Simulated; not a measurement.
## How fast states decay through SrHfMgTiO6

Wanted: the relaxed cell of SrHfMgTiO6, its band edges and its decay constants. It is built by putting Ti for Zr, Mg for Ba in the BaSrHfZrO6 structure of space group F-43m, with the volume rescaled by atomic radii. The parent structure comes from the Materials Project.

Main program and level: unnamed code; PBEsol DFT, plane waves, PAW files, in the first sound run; inputs show where later runs differ.

Report form: the programs' logs are mostly left out.

The structure was built from a prototype and need not be the compound's stable phase.

## 1. The starting structure

It takes space group F-43m (No. 216, cubic). The conventional cell has a = 7.952 Å, b = 7.952 Å, c = 7.952 Å, α = 90.00°, β = 90.00°, γ = 90.00°. Nearest to Mg lie 12 O at 2.81 Å. Nearest to Sr lie 12 O at 2.81 Å. Ti has 6 O at 2.00 Å nearest. Nearest to Hf lie 6 O at 1.97 Å. Nearest to O lie 1 Hf at 1.97 Å and 1 Ti at 2.00 Å and 2 Mg at 2.81 Å and 2 Sr at 2.81 Å. It derives from BaSrHfZrO6. Ti for Zr, Mg for Ba in the BaSrHfZrO6 structure of space group F-43m. Farther neighbours and most contacts between anions are not listed.

## 2. Cell and atoms at rest

The substituted atoms don't fit the parent's cell, so cell and atoms relax together. A small smearing keeps the run stable in case the gap closes on the way.

input.yaml reads:

```yaml
crystal:
  lattice:
    - [0.0, 3.9758069044, 3.9758069044]
    - [3.9758069044, 0.0, 3.9758069044]
    - [3.9758069044, 3.9758069044, 0.0]
  atoms:
    - { symbol: Mg, position: [0.25, 0.25, 0.25] }
    - { symbol: Sr, position: [0.75, 0.75, 0.75] }
    - { symbol: Ti, position: [0.5, 0.5, 0.5] }
    - { symbol: Hf, position: [0.0, 0.0, 0.0] }
    - { symbol: O, position: [0.75183574, 0.24816426, 0.24816426] }
    - { symbol: O, position: [0.24816426, 0.75183574, 0.75183574] }
    - { symbol: O, position: [0.24816426, 0.75183574, 0.24816426] }
    - { symbol: O, position: [0.75183574, 0.24816426, 0.75183574] }
    - { symbol: O, position: [0.24816426, 0.24816426, 0.75183574] }
    - { symbol: O, position: [0.75183574, 0.75183574, 0.24816426] }
kpoints:
  mp_grid: { grid: [6, 6, 6] }
scf:
  occupations: { method: gaussian, width: 0.03 }
hamiltonian:
  xc: pbesol
output:
  forces: true
  stress: true
relax:
  f_tol: 0.02
  max_steps: 60
  cell: {}
```

Launch:

```bash
> dft run input.yaml --threads 2 --pin off --max-ram 4096MiB --backend cpu --events-out ev --progress --plain --runs-dir out
```

Wall time 42 s (2 threads of Arm Neoverse V1, shared host); peak memory 0.47 GiB.

The steps of the relaxation:

| step | energy less that of the first step (eV) | largest force component (eV/Å) | pressure (GPa) | volume (Å³) |
| --- | --- | --- | --- | --- |
| 1 | 0.0000 | 3.0953 | 0.57 | 125.69 |
| 2 | -0.6333 | 0.0691 | -1.71 | 125.51 |
| 3 | -0.6442 | 0.0350 | 0.07 | 124.30 |
| 4 | -0.6441 | 0.0018 | 0.00 | 124.35 |
| 5* | -0.6396 | 0.0014 | -0.05 | 124.35 |
| 6 | -0.6397 | 0.0001 | 0.00 | 124.32 |
| 7* | -0.6397 | 0.0001 | 0.00 | 124.32 |

Relaxation steps marked * repeat the geometry before them on a plane-wave basis chosen anew for their cell, so energy and pressure can jump there.

Forces are held to the 24 operations that the run works with; a distortion that breaks them can't arise in this run.

| conventional cell, symmetrised | before | after | change |
| --- | --- | --- | --- |
| a (Å) | 7.952 | 7.923 | -0.4 % |
| b (Å) | 7.952 | 7.923 | -0.4 % |
| c (Å) | 7.952 | 7.923 | -0.4 % |
| volume (Å³/atom) | 12.57 | 12.43 | -1.1 % |

The atoms that moved most (Å, as changes of fractional coordinates times the final cell):

```
atom      dx      dy      dz  length
 O10   0.000   0.000  -0.068   0.068
  O8   0.000  -0.068   0.000   0.068
  O6  -0.068   0.000   0.000   0.068
  O9   0.000   0.000   0.068   0.068
  O7   0.000   0.068   0.000   0.068
  O5   0.068   0.000   0.000   0.068
```

Numbers from this step:

| Property | Result |
| --- | --- |
| free energy | -26855.4261 eV |
| Fermi energy | 10.55 eV |
| pressure | -9.37e-4 GPa |

The largest force component on a free atom ends at 6.5e-5 eV/Å.

## 3. Band edges

The energy window and the wavevectors of the next steps follow from the band edges, so these are searched first, off the mesh as well.

input.yaml reads:

```yaml
crystal:
  lattice:
    - [0.0, 3.9612735678, 3.9612735678]
    - [3.9612735678, 0.0, 3.9612735678]
    - [3.9612735678, 3.9612735678, 0.0]
  atoms:
    - { symbol: Mg, position: [0.25, 0.25, 0.25] }
    - { symbol: Sr, position: [0.75, 0.75, 0.75] }
    - { symbol: Ti, position: [0.5, 0.5, 0.5] }
    - { symbol: Hf, position: [0.0, 0.0, 0.0] }
    - { symbol: O, position: [0.7432158644, 0.2567841356, 0.2567841356] }
    - { symbol: O, position: [0.2567841356, 0.7432158644, 0.7432158644] }
    - { symbol: O, position: [0.2567841356, 0.7432158644, 0.2567841356] }
    - { symbol: O, position: [0.7432158644, 0.2567841356, 0.7432158644] }
    - { symbol: O, position: [0.2567841356, 0.2567841356, 0.7432158644] }
    - { symbol: O, position: [0.7432158644, 0.7432158644, 0.2567841356] }
kpoints:
  mp_grid: { grid: [6, 6, 6] }
  band_path: { path: [VBM, CBM], npoints: 30 }
scf:
  occupations: { method: fixed }
hamiltonian:
  xc: pbesol
output:
  eigenvalues: true
  write_potential: true
  write_density: true
  volumetric_format: npy
  elf: true
```

Wall time 28 s (2 threads); peak memory 0.5 GiB.

This step gave:

- free energy: -26855.4263 eV
- Fermi energy: 9.735 eV
- gap on the k-mesh: 1.626 eV
- gap on path: 1.626 eV, by band count; negative where bands overlap
- direct gap on path: 1.626 eV
- edge places on path: 0, 0 1/A along the path

Levels at VBM (eV): -4.66, -4.32, -4.32, -4.32, -4.22, -4.22, -2.60, -2.60, -2.60, -1.11, -1.11, -1.11, -0.35, -0.35, -0.35, 0.00, 0.00, 0.00, 1.63, 2.66, 2.66, 2.66, 5.99, 5.99, 6.25, 6.25, 6.41, 6.41.

Electrostatic potential energy in the ac plane of the conventional cell at fractional y = 0.000, with atoms of Ti and Hf and O within 0.2 Å of it. With pseudopotentials it is smooth inside the atoms' cores, unlike the true potential.

Ten even steps from '0' (-36 eV) to '9' (15 eV), each cell a mean:
```
2147401573112572026621
2368866885334797579742
6789999998768999999976
6899999998547999999996
1499999996103999999972
0289999996003899999950
1599999998436999999972
6899999998778999999997
5689989986445799899975
2368524873112586337842
1256101662221473004631
1257202662121474015731
3479757974223688668853
6899999997667899999987
4799999999668999999985
0399999997214999999961
0389999995002899999960
3699999997215999999984
7899999999768999999987
4579989997556899899864
1258633784223685248731
2147300463112561016622
```
Columns run along a (7.9 Å; values clipped at the 3rd and 97th percentile), rows up along c (7.9 Å), edges of the conventional cell, whose origin can differ from the input's. Atoms in or near the plane, at fractional coordinates: Ti at (0.50, 0.00), Ti at (0.00, 0.50), Hf at (0.00, 0.00), Hf at (0.50, 0.50), O at (0.26, 0.00), O at (0.76, 0.50), O at (0.74, 0.00), O at (0.24, 0.50), O at (0.00, 0.26), O at (0.50, 0.76), O at (0.50, 0.24), O at (0.00, 0.74).

Valence density in the ac plane of the conventional cell at fractional y = 0.000, with atoms of Ti and Hf and O within 0.2 Å of it. It is the smooth field of the valence electrons, not physical close to the nuclei.

Ten steps, logarithmic in the rise over the least value, from '0' (0 e/Å³) to '9' (30 e/Å³), each cell a mean:
```
9742466424676335653368
6521243212453113432146
3210111101222101110013
3210000012443100000023
6420000013665200000135
6520000014665200000146
5420000012453100000135
3210000001232100000013
3211222112443111221113
6522454225786323553236
7633566336998435664257
7633565336897424664246
5311343214665212432124
2210111001332101111012
4310000002332100000124
6520000013564200000136
6520000014665200000146
5310000013554200000124
3210000001332100000012
4311122111332112221124
8632355323665224542257
9843566425776335663369
```
Columns run along a (7.9 Å), rows up along c (7.9 Å), edges of the conventional cell, whose origin can differ from the input's. Atoms in or near the plane, at fractional coordinates: Ti at (0.50, 0.00), Ti at (0.00, 0.50), Hf at (0.00, 0.00), Hf at (0.50, 0.50), O at (0.26, 0.00), O at (0.76, 0.50), O at (0.74, 0.00), O at (0.24, 0.50), O at (0.00, 0.26), O at (0.50, 0.76), O at (0.50, 0.24), O at (0.00, 0.74).

ELF in the ac plane of the conventional cell at fractional y = 0.000, with atoms of Ti and Hf and O within 0.2 Å of it. It is the smooth field of the valence electrons, not physical close to the nuclei.

Ten even steps from '0' (0.02) to '9' (0.83), each cell a mean:
```
9944978935546369787379
8623899722564158996147
3211466312343124652013
7741111037998511110267
8973000169869830001598
5983000169759840001697
8972000148999620001489
7631233113454212431256
4203787412453126885113
6526999726998349998346
1647858738999559569464
4636978737999449789355
6415899614786238997225
4312465201332114663123
9851111026777411110379
6983000159889730001698
5984000169759830001697
9962000148989720001489
5421243125676312331134
5312688511342037874124
9834999834665269997269
9955956946416478587389
```
Columns run along a (7.9 Å), rows up along c (7.9 Å), edges of the conventional cell, whose origin can differ from the input's. Atoms in or near the plane, at fractional coordinates: Ti at (0.50, 0.00), Ti at (0.00, 0.50), Hf at (0.00, 0.00), Hf at (0.50, 0.50), O at (0.26, 0.00), O at (0.76, 0.50), O at (0.74, 0.00), O at (0.24, 0.50), O at (0.00, 0.26), O at (0.50, 0.76), O at (0.50, 0.24), O at (0.00, 0.74).

The searched edges give 1.63 eV, as on the mesh.

## 4. Complex bands

This step: PBEsol DFT, plane waves, PAW files; complex bands by layer matching along the plane's normal.

The same crystal is laid in a cell whose first two vectors span the (111) plane (indices of the standard conventional cell, whose axes can be ordered otherwise than in the bulk input). At fixed energy and wavevector in the plane the solver finds all kz, real and complex. A few wavevectors are listed, (0, 0) and (0.5, 0) in units of the plane's reciprocal vectors; the slowest state needn't be among them.

input.yaml reads:

```yaml
crystal:
  lattice:
    - [5.602086804, 0.0, 0.0]
    - [2.801043402, 4.851549486, 0.0]
    - [0.0, 3.234366324, 4.574084721]
  atoms:
    - { symbol: Mg, position: [0.75, 0.5, 0.25] }
    - { symbol: Sr, position: [0.25, 0.5, 0.75] }
    - { symbol: Ti, position: [0.5, 0.0, 0.5] }
    - { symbol: Hf, position: [0.0, 0.0, 0.0] }
    - { symbol: O, position: [0.7432158644, 0.0, 0.2567841356] }
    - { symbol: O, position: [0.2567841356, 0.0, 0.7432158644] }
    - { symbol: O, position: [0.2567841356, 0.0, 0.2567841356] }
    - { symbol: O, position: [0.7432158644, 0.0, 0.7432158644] }
    - { symbol: O, position: [0.7432158644, 0.5135682712, 0.7432158644] }
    - { symbol: O, position: [0.2567841356, 0.4864317288, 0.2567841356] }
kpoints:
  mp_grid: { grid: [6, 6, 6] }
scf:
  occupations: { method: fixed }
hamiltonian:
  xc: pbesol
output:
  eigenvalues: true
  transmission:
    leads: [[0, 0]]
    kpoints: [[0.0, 0.0], [0.5, 0.0]]
    e_range: [-1.0, 2.63]
    de: 0.09
```

Elapsed: 58 s, on 2 threads; peak memory 0.79 GiB.

Numbers from this step:

* level to which the leads are filled: 0.8128 eV from the Fermi level
* decay constant at the filling level, zone centre: 0.2059 Å⁻¹
* decay constant at the filling level, slowest listed point: 0.2059 Å⁻¹

K parallel (0, 0); values up to 1.5 1/Å, a degenerate pair printed once or twice; energies at which all values exceed this have no row. The Im kz of the slowest decaying states by energy, zero at the highest filled level on the SCF mesh:

| energy (eV) | decay 1 (Å⁻¹) | decay 2 (Å⁻¹) | decay 3 (Å⁻¹) | decay 4 (Å⁻¹) |
| --- | --- | --- | --- | --- |
| -1.00 | 0.124 | 0.134 | 0.461 | 0.610 |
| -0.82 | 0.0925 | 0.197 | 0.480 | 0.607 |
| -0.64 | 0.0444 | 0.244 | 0.496 | 0.604 |
| -0.46 | 0.281 | 0.511 | 0.600 | 0.826 |
| -0.28 | 0.0765 | 0.110 | 0.312 | 0.525 |
| -0.10 | 0.138 | 0.196 | 0.339 | 0.537 |
| -0.01 | 0.157 | 0.222 | 0.351 | 0.542 |
| 0.08 | 0.151 | 0.171 | 0.221 | 0.243 |
| 0.26 | 0.192 | 0.260 | 0.273 | 0.384 |
| 0.44 | 0.204 | 0.293 | 0.326 | 0.409 |
| 0.62 | 0.208 | 0.306 | 0.372 | 0.430 |
| 0.80 | 0.206 | 0.314 | 0.405 | 0.451 |
| 0.98 | 0.196 | 0.318 | 0.430 | 0.472 |
| 1.16 | 0.178 | 0.318 | 0.448 | 0.493 |
| 1.34 | 0.148 | 0.315 | 0.461 | 0.498 |
| 1.52 | 0.0952 | 0.307 | 0.466 | 0.472 |
| 1.70 | 0.296 | 0.429 | 0.481 | 0.541 |
| 1.88 | 0.279 | 0.387 | 0.488 | 0.542 |
| 2.06 | 0.256 | 0.338 | 0.493 | 0.539 |
| 2.24 | 0.224 | 0.282 | 0.497 | 0.535 |
| 2.42 | 0.177 | 0.212 | 0.499 | 0.531 |
| 2.60 | 0.0905 | 0.103 | 0.500 | 0.527 |

K parallel (0, 0). Re kz of states that move upwards against energy, zero at the highest filled level on the SCF mesh:

```csv
energy (eV),channel 1 (Å⁻¹),channel 2 (Å⁻¹),channel 3 (Å⁻¹),channel 4 (Å⁻¹),channel 5 (Å⁻¹),channel 6 (Å⁻¹)
-1.00,-0.509,-0.509,-0.274,0.299,-,-
-0.73,-0.611,-0.611,-0.306,-0.306,-0.199,0.588
-0.46,-0.605,-0.415,-0.415,-0.147,-0.147,-0.101
-0.19,-0.357,-0.245,-0.245,-,-,-
-0.01,-0.0736,-0.0503,-0.0503,-,-,-
0.26,-,-,-,-,-,-
0.53,-,-,-,-,-,-
0.80,-,-,-,-,-,-
1.07,-,-,-,-,-,-
1.34,-,-,-,-,-,-
1.61,-,-,-,-,-,-
1.79,0.129,-,-,-,-,-
2.06,0.226,-,-,-,-,-
2.33,0.312,-,-,-,-,-
2.60,0.400,-,-,-,-,-
```

K parallel (0.5, 0); values up to 1.5 1/Å, a degenerate pair printed once or twice; energies at which all values exceed this have no row. The Im kz of the slowest decaying states by energy, zero at the highest filled level on the SCF mesh:

```csv
energy (eV),decay 1 (Å⁻¹),decay 2 (Å⁻¹),decay 3 (Å⁻¹),decay 4 (Å⁻¹)
-1.00,0.100,0.103,0.116,0.233
-0.73,0.0742,0.0939,0.125,0.272
-0.46,0.109,0.151,0.151,0.214
-0.19,0.207,0.276,0.282,0.292
-0.01,0.144,0.246,0.315,0.324
0.26,0.289,0.354,0.369,0.376
0.53,0.319,0.384,0.414,0.417
0.80,0.339,0.407,0.443,0.444
1.07,0.350,0.427,0.458,0.464
1.34,0.352,0.446,0.480,0.483
1.61,0.346,0.445,0.491,0.496
1.79,0.335,0.441,0.481,0.502
2.06,0.308,0.430,0.470,0.509
2.33,0.261,0.390,0.433,0.458
2.60,0.172,0.336,0.432,0.440
```

At the listed wavevectors the last open channel is at -0.01 eV and the next at +1.70 eV on the grid. At +0.80 eV, the grid energy nearest the filling level (the middle of the gap on the SCF mesh), the slowest state at the listed wavevectors decays with κ = 0.206 Å⁻¹, its amplitude falling by e over 4.9 Å. Through 1 nm of this crystal that state's transmission falls by exp(−2 × 0.206 Å⁻¹ × 10 Å) = 0.016.

## 5. Decay over the two-dimensional zone

The listed points could miss the slowest state, so one energy near mid-gap is solved on a mesh of 12×12.

Changes to input.yaml since step 4:

```diff
@@ -24,6 +24,2 @@
   eigenvalues: true
-  transmission:
-    leads: [[0, 0]]
-    kpoints: [[0.0, 0.0], [0.5, 0.0]]
-    e_range: [-1.0, 2.63]
-    de: 0.09
+  transmission: { leads: [[0, 0]], kmesh: [12, 12], e_range: [0.81, 0.82], de: 0.05 }
```

It took 44 s on 2 threads; peak memory 0.86 GiB.

This step gave:

```
least decay constant on the mesh : 0.2055 Å⁻¹
```

Slowest decay constant (1/Å; 0 where a channel is open) over k1 and k2. At 0.8100 eV from the Fermi level.

Ten even steps from '0' (0.205) to '9' (0.472):
```
578875456654
689865455545
788765444456
676654333456
555543113455
544431013444
555431134555
665433345667
765444456788
654555456898
545665457887
556765556765
```
Columns: k1 (b1) from -0.5 to 0.417; rows upwards: k2 (b2) from -0.5 to 0.417.

The least value on the mesh is 0.205 Å⁻¹ at +0.81 eV. At that energy the listed points give about 0.205 Å⁻¹ by interpolation, so the mesh holds no clearly slower state.

## 6. Band edges at another level, cutoff 1142.88 eV

This step: PBEsol DFT, plane waves, norm-conserving files.

The edges again with norm-conserving files, at the same atoms. Against that run the cutoff is 1143 eV against 420.

input.yaml reads:

```yaml
crystal:
  lattice:
    - [0.0, 3.9612735678, 3.9612735678]
    - [3.9612735678, 0.0, 3.9612735678]
    - [3.9612735678, 3.9612735678, 0.0]
  atoms:
    - { symbol: Mg, position: [0.25, 0.25, 0.25] }
    - { symbol: Sr, position: [0.75, 0.75, 0.75] }
    - { symbol: Ti, position: [0.5, 0.5, 0.5] }
    - { symbol: Hf, position: [0.0, 0.0, 0.0] }
    - { symbol: O, position: [0.7432158644, 0.2567841356, 0.2567841356] }
    - { symbol: O, position: [0.2567841356, 0.7432158644, 0.7432158644] }
    - { symbol: O, position: [0.2567841356, 0.7432158644, 0.2567841356] }
    - { symbol: O, position: [0.7432158644, 0.2567841356, 0.7432158644] }
    - { symbol: O, position: [0.2567841356, 0.2567841356, 0.7432158644] }
    - { symbol: O, position: [0.7432158644, 0.7432158644, 0.2567841356] }
kpoints:
  mp_grid: { grid: [6, 6, 6] }
  band_path: { path: [VBM, CBM], npoints: 30 }
scf:
  occupations: { method: fixed }
hamiltonian:
  xc: pbesol
  pseudopotentials: { kind: nc }
output:
  eigenvalues: true
```

It took 85 s on 2 threads; peak memory 0.81 GiB; 2.8 min of CPU time.

Numbers from this step:

| Quantity | Value |
| --- | --- |
| free energy | -8400.2532 eV |
| Fermi energy | 8.801 eV |
| gap on the k-mesh | 1.635 eV |
| gap on path | 1.635 eV, by band count; negative where bands overlap |
| direct gap on path | 1.635 eV |

Levels at VBM (eV): -4.66, -4.30, -4.30, -4.30, -4.23, -4.23, -2.60, -2.60, -2.60, -1.12, -1.12, -1.12, -0.40, -0.40, -0.40, 0.00, 0.00, 0.00, 1.63, 2.68, 2.68, 2.68, 6.02, 6.02, 6.27, 6.27, 6.44, 6.44.

The searched edges give 1.63 eV, as on the mesh.

(Part 1 of 2 ends here.)

[Logs are printed without paths, hosts, clocks, repeated set-up lines and the standing remarks that a program may print on its own settings, such as how far it seeks lower states.]

[Hosts, paths, dates, database ids (printed as entryN), source tags and the programs' standing remarks are cut or masked in the printed files.]
